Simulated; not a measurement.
# Simulated STM of Ag(511), part 3 of 3

Wanted: filled- and empty-state images of Ag(511).

Plane-wave DFT, PBEsol, built-in PAW (the session's first sound run).

So far, work function, upper face (eV): step 2 (relaxing the slab) 4.32.

## 3. Images and spectra (continued)

Level of this step: plane-wave DFT, PBEsol, built-in PAW; Tersoff-Hamann images.

Band density in the cb plane at fractional x = 0.042, with atoms of Ag within 0.2 Å of it.

Ten steps, logarithmic in the rise over the least value, from '0' (0.00 Å⁻³) to '9' (0.10 Å⁻³), each cell a mean:
```
00011234555556655555555555565565544321000000
00001234455567875555555555555566654321000000
00001123445568975555555555555566655321000000
00000112345567875555556655555556665421000000
00000112345566666555556676545556665421000000
00000012344556665555566787645556654321000000
00000012345555555555556677655555554321000000
00000112345565555666556555555555543211000000
00000123456665555666655555555555543210000000
00000123456665555666655555555665543210000000
00000123456665555555555555456766543210000000
00001123456655555555555555457766543110000000
00001223455555555555555555557666542100000000
00001234455555555555555555556666532100000000
00011234555555577666555555566665432100000000
00012345555555699866555555666655422100000000
00012345565555799866555556666654321100000000
00012355666554678766555556786654322100000000
00012455666555556665555556997655432100000000
00012345666555555555555546998655432110000000
00012345565555555555555555787655543210000000
```
Columns run along c (16.0 Å, from fractional 0.20 to 0.85 of the cell), rows up along b (7.7 Å). Atoms in or near the plane, at fractional coordinates: Ag at (0.43, 0.22), Ag at (0.59, 0.08).

By hand: a state at energy E under a flat barrier decays with κ = 0.512 √(barrier in eV) Å⁻¹. For the window at +0.05 V the mean barrier is 4.34 − (+0.03) = 4.31 eV, so κ = 1.06 Å⁻¹ for states at the zone centre; the fit gives 1.10 Å⁻¹. It is larger, as for states with momentum along the surface, which decay faster.

Over the biases and setpoints the corrugation runs from 0.46 to 0.87 Å.

## 4. A changed input

A run with a changed input: it repeats the earlier run that gave the images with kpoints.mp_grid.grid from [22, 8, 1] to [5, 2, 1]; its output block differs too.

input.yaml reads:

```yaml
crystal:
  lattice:
    - [2.89206674, 0.0, 0.0]
    - [-1.44603337, 7.51380979, 0.0]
    - [0.0, 0.0, 24.87120867]
  atoms:
    - { symbol: Ag, position: [0.555555555, 0.11111111, 0.3417606323] }
    - { symbol: Ag, position: [0.74074074, 0.48148148, 0.3734085058] }
    - { symbol: Ag, position: [0.925925925, 0.85185185, 0.4050563794] }
    - { symbol: Ag, position: [0.1110487048, 0.2216765545, 0.4331240421] }
    - { symbol: Ag, position: [0.2969414897, 0.593866248, 0.4646635149] }
    - { symbol: Ag, position: [0.4840195383, 0.9677924433, 0.4979506971] }
    - { symbol: Ag, position: [0.6664863713, 0.3322731371, 0.5270484496] }
    - { symbol: Ag, position: [0.8528270766, 0.7055360916, 0.5568200599] }
    - { symbol: Ag, position: [0.0424052937, 0.0840602218, 0.5927563689] }
    - { symbol: Ag, position: [0.2250476882, 0.4497484431, 0.6180982829] }
    - { symbol: Ag, position: [0.4081401304, 0.8155118213, 0.6462076738] }
kpoints:
  mp_grid: { grid: [5, 2, 1] }
hamiltonian:
  xc: pbesol
scf:
  occupations: { method: fermi_dirac, width: 0.05 }
  convergence: { dr2_threshold: 1.0e-09 }
  n_extra_bands: 23
efield:
  axis: 3
  dipole_correction: true
  ramp_position: 0.97
  ramp_width: 0.06
output:
  band_densities: [{ e_range: [-0.4, 0] }, { e_range: [0, 0.4] }]
  write_potential: true
  write_density: true
  volumetric_format: npy
```

Launch:

```console
$ dft run input.yaml --threads 4 --pin off --max-ram 6144MiB --backend cpu --events-out ev --progress --plain --runs-dir out
```

Numbers of over 12 decimals in the logs are rounded to 6 here.

Output:

```text
[...]
Crystal: 11 atoms, lattice volume = 540.462 Å³
Basis set: ecut = 420 eV, 10591 PW (Γ)
Bands: 128, of which v1, the nominal top of the filled ones, is band 105 counted from 1 (104 counted from 0)
Symmetry: 1 space group operations
[...]
k-points: 6 of 10 (time reversal used)
[...]
SCF iter   1: F=—  HF=-82741.749171 eV  |F-HF|=—  |Δ(HF+E_count)|=         —  Δρ=5.19e-3  dr2=1.45e-1  ethr=1.77e-3  p=-0.009 e·Å  D=-3.01e-3 V/Å  ΔV_dip=0.07 eV  dr2_dipole=4.10e-4  V_vac-E_F(+/−)=4.31/4.23 eV  ⟨swp⟩=7.2  Hψ=3177  notcnv=0  defer=41
[...]
SCF iter  12: F=-82741.718244 eV  HF=-82741.718244 eV  |F-HF|=3.20e-10  |Δ(HF+E_count)|=   1.03e-9  Δρ=2.04e-7  dr2=3.56e-10  ethr=1.00e-12  p=-0.007 e·Å  D=-2.33e-3 V/Å  ΔV_dip=0.06 eV  dr2_dipole=7.95e-11  V_vac-E_F(+/−)=4.24/4.19 eV  ⟨swp⟩=15.2  Hψ=3042  notcnv=0
SCF 1 converged in 12 iterations: F = -82741.718244 eV  dr2 = 3.56e-10
[...]
SCF converged after 12 iterations
Free energy (F): -82741.718244 eV
[...]
Internal energy: -82741.683876 eV  (E = F + TS)
E sigma→0 (E₀):  -82741.701060 eV
Entropy (-TS):   -0.034368 eV (-3.124 meV/atom)
Fermi energy:    3.249083 eV
Dipole field:    D = -0.002324 V/Å  (p = -0.006941 e·Å, saw-weighted, corrected)
Work function:   Φ+ = 4.2437 eV   Φ− = 4.1859 eV
[...]
--- Band table (eV; the first three rows and the last of 6) ---
  k-point 0: bands = [... 101 lower, 0.4588, 0.5259, 0.7460, 1.5559, 1.7825, 2.3630, 3.3829, 3.6269, ... 19 higher]
  k-point 1: bands = [... 101 lower, 0.3744, 0.4514, 1.0883, 1.1857, 3.0567, 3.4178, 3.5024, 4.4143, ... 19 higher]
  k-point 2: bands = [... 101 lower, 0.8666, 1.3716, 1.9800, 2.1649, 3.1599, 3.4259, 4.1900, 5.1444, ... 19 higher]
  k-point 5: bands = [... 101 lower, 2.1038, 3.1569, 3.8522, 4.8850, 5.0625, 5.1369, 6.0362, 6.5125, ... 19 higher]
--- Band densities, each state counted as filled ---
  window                                       electrons  max residual (eV)  cut levels
  e_range: [-0.4, 0]                            1.000000             1.9e-6           0
  e_range: [0, 0.4]                             1.600000             1.5e-5           0
```

Elapsed: 10 s, on 4 threads of INTEL XEON PLATINUM 8581C at 2.10GHz (Emerald Rapids), shared host; peak memory 1.6 GiB; 38 s of CPU time.

```tsv
quantity	this run	earlier run	difference
work function, upper face (eV)	4.244	4.337	-0.093
work function, lower face (eV)	4.186	4.277	-0.091
dipole along the normal (e·Å)	-0.006941	-0.007199	2.6e-4
decay constant at -0.4 V (Å⁻¹)	1.137	1.105	0.032
corrugation at -0.4 V, setpoint from 3 Å (Å)	1.242	0.7626	0.48
decay constant at +0.4 V (Å⁻¹)	1.070	1.079	-0.0096
corrugation at +0.4 V, setpoint from 3 Å (Å)	0.8774	0.7156	0.16
```

What moves beyond 0.01 in its unit (for the dipole 0.5 % and 5e-5 e·Å, for corrugations under 0.1 Å a tenth of their size): corrugation at -0.4 V, setpoint from 3 Å (+0.48 Å), corrugation at +0.4 V, setpoint from 3 Å (+0.162 Å), work function, upper face (-0.0928 eV), work function, lower face (-0.0907 eV) and dipole along the normal (+0.000259 e·Å), among others.

The change shows in the results, which are not taken further.

## 5. A changed input

Another changed input: it repeats the earlier run that gave the images with total_charge to 1 and kpoints.mp_grid.grid from [22, 8, 1] to [11, 4, 1]; its output block differs too.

input.yaml, as its differences from that of step 4:

```diff
@@ -18,3 +18,3 @@
 kpoints:
-  mp_grid: { grid: [5, 2, 1] }
+  mp_grid: { grid: [11, 4, 1] }
 hamiltonian:
@@ -35 +35,2 @@
   volumetric_format: npy
+total_charge: 1
```

Output:

```text
Error: efield: with total_charge ≠ 0 without external_charges — the saw-weighted dipole of a charged cell depends on the ramp position (the isolated-slab reference a dipole correction restores does not exist for a charged slab), so the field energy is ill-defined under the jellium convention; neutralise the cell or drop the efield: block, which crystal.periodic lets a charged slab do
```

It took 0.03 s on 4 threads; peak memory 0.04 GiB.

The program refused the input before any cycle.

The program's message: “Error: efield: with total_charge ≠ 0 without external_charges — the saw-weighted dipole of a charged cell depends on the ramp position (the isolated-slab reference a dipole correction restores does no …”

## 6. What came out

| Quantity | Value |
| --- | --- |
| work function | 4.34 eV |
| filled states, sample bias -0.05 V, setpoint the mean density at 3 Å | corrugation 0.76 Å, highest over Ag |
| filled states, sample bias -0.05 V, setpoint the mean density at 5 Å | corrugation 0.56 Å, highest over Ag |
| filled states, sample bias -0.4 V, setpoint the mean density at 3 Å | corrugation 0.76 Å, highest over Ag |
| filled states, sample bias -0.4 V, setpoint the mean density at 5 Å | corrugation 0.50 Å, highest over Ag |
| filled states, sample bias -1.2 V, setpoint the mean density at 3 Å | corrugation 0.87 Å, highest over Ag |
| filled states, sample bias -1.2 V, setpoint the mean density at 5 Å | corrugation 0.54 Å, highest over Ag |
| empty states, sample bias +0.05 V, setpoint the mean density at 3 Å | corrugation 0.80 Å, highest over Ag |
| empty states, sample bias +0.05 V, setpoint the mean density at 5 Å | corrugation 0.46 Å, highest over Ag |
| empty states, sample bias +0.4 V, setpoint the mean density at 3 Å | corrugation 0.72 Å, highest over Ag |
| empty states, sample bias +0.4 V, setpoint the mean density at 5 Å | corrugation 0.48 Å, highest over Ag |
| empty states, sample bias +1.2 V, setpoint the mean density at 3 Å | corrugation 0.83 Å, highest over Ag |
| empty states, sample bias +1.2 V, setpoint the mean density at 5 Å | corrugation 0.58 Å, highest over Ag |

In words: The bright spots lie over Ag in the filled states and over Ag in the empty states, with corrugations from 0.46 to 0.87 Å. Between 3 and 5 Å the density falls as exp(−2κz) with κ from 1.06 to 1.15 Å⁻¹, so the current drops by a factor of 8.4 to 9.9 per ångström. On this stepped face the corrugation is mostly the profile of the step. Windows of 0.1 eV or less hold few states of the mesh, so their images are sensitive to sampling. The Tersoff-Hamann model takes an s-wave tip and leaves out forces between tip and sample. The in-plane cell was held at the value typed in, not relaxed. Spin-orbit coupling is left out, which matters for the bands of elements this heavy.

[Logs are printed without paths, hosts, clocks, repeated set-up lines and the standing remarks that a program may print on its own settings, such as how far it seeks lower states.]

[Hosts, paths, dates, database ids (printed as entryN), source tags and the programs' standing remarks are cut or masked in the printed files.]
